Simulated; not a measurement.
Entries from a set of simulations; values are calculated unless marked as measured.

```json
{"subject": "Stretching the Na chain started as a zigzag", "lattice_ang": [[9.0, 0.0, 0.0], [0.0, 7.5, 0.0], [0.0, 0.0, 5.8611]], "atoms": [["Na", 0.3967, 0.5, 0.0], ["Na", 0.6033, 0.5, 0.5]], "method": "DFT PBE, plane waves, PAW; relaxation at a fixed period (and 3 further levels or steps)", "program": "unnamed code", "settings_of_one_run": "stretch 1.3, cutoff 420 eV, 1×1×14 k-mesh, Fermi-Dirac occupations, smearing width 0.05 eV, collinear spin, starting moments 0.5 0.5 μB", "cost": "20 runs, 13 min in all on 4 threads of Arm Neoverse V2, shared host (the runs of this entry)", "notes": "Values taken over the cell’s volume include its vacuum. The program’s warnings: seeded moment not kept. No search over magnetic orders was made; another may lie lower.", "results": {"relaxed_cell_length": "4.509 Å", "conductance_at_period_x_0p88": "1.50 G₀", "conductance_at_period_x_1p0": "1.00 G₀", "conductance_at_period_x_1p13": "1.00 G₀", "conductance_at_period_x_1p3": "1.00 G₀", "absolute_moment_at_period_x_0p88": "0.201 μB", "absolute_moment_at_period_x_1p0": "0 μB", "absolute_moment_at_period_x_1p3": "0 μB"}}
```

[Logs are printed without paths, hosts, clocks, repeated set-up lines and the standing remarks that a program may print on its own settings, such as how far it seeks lower states.]

[Hosts, paths, dates, database ids (printed as entryN), source tags and the programs' standing remarks are cut or masked in the printed files.]
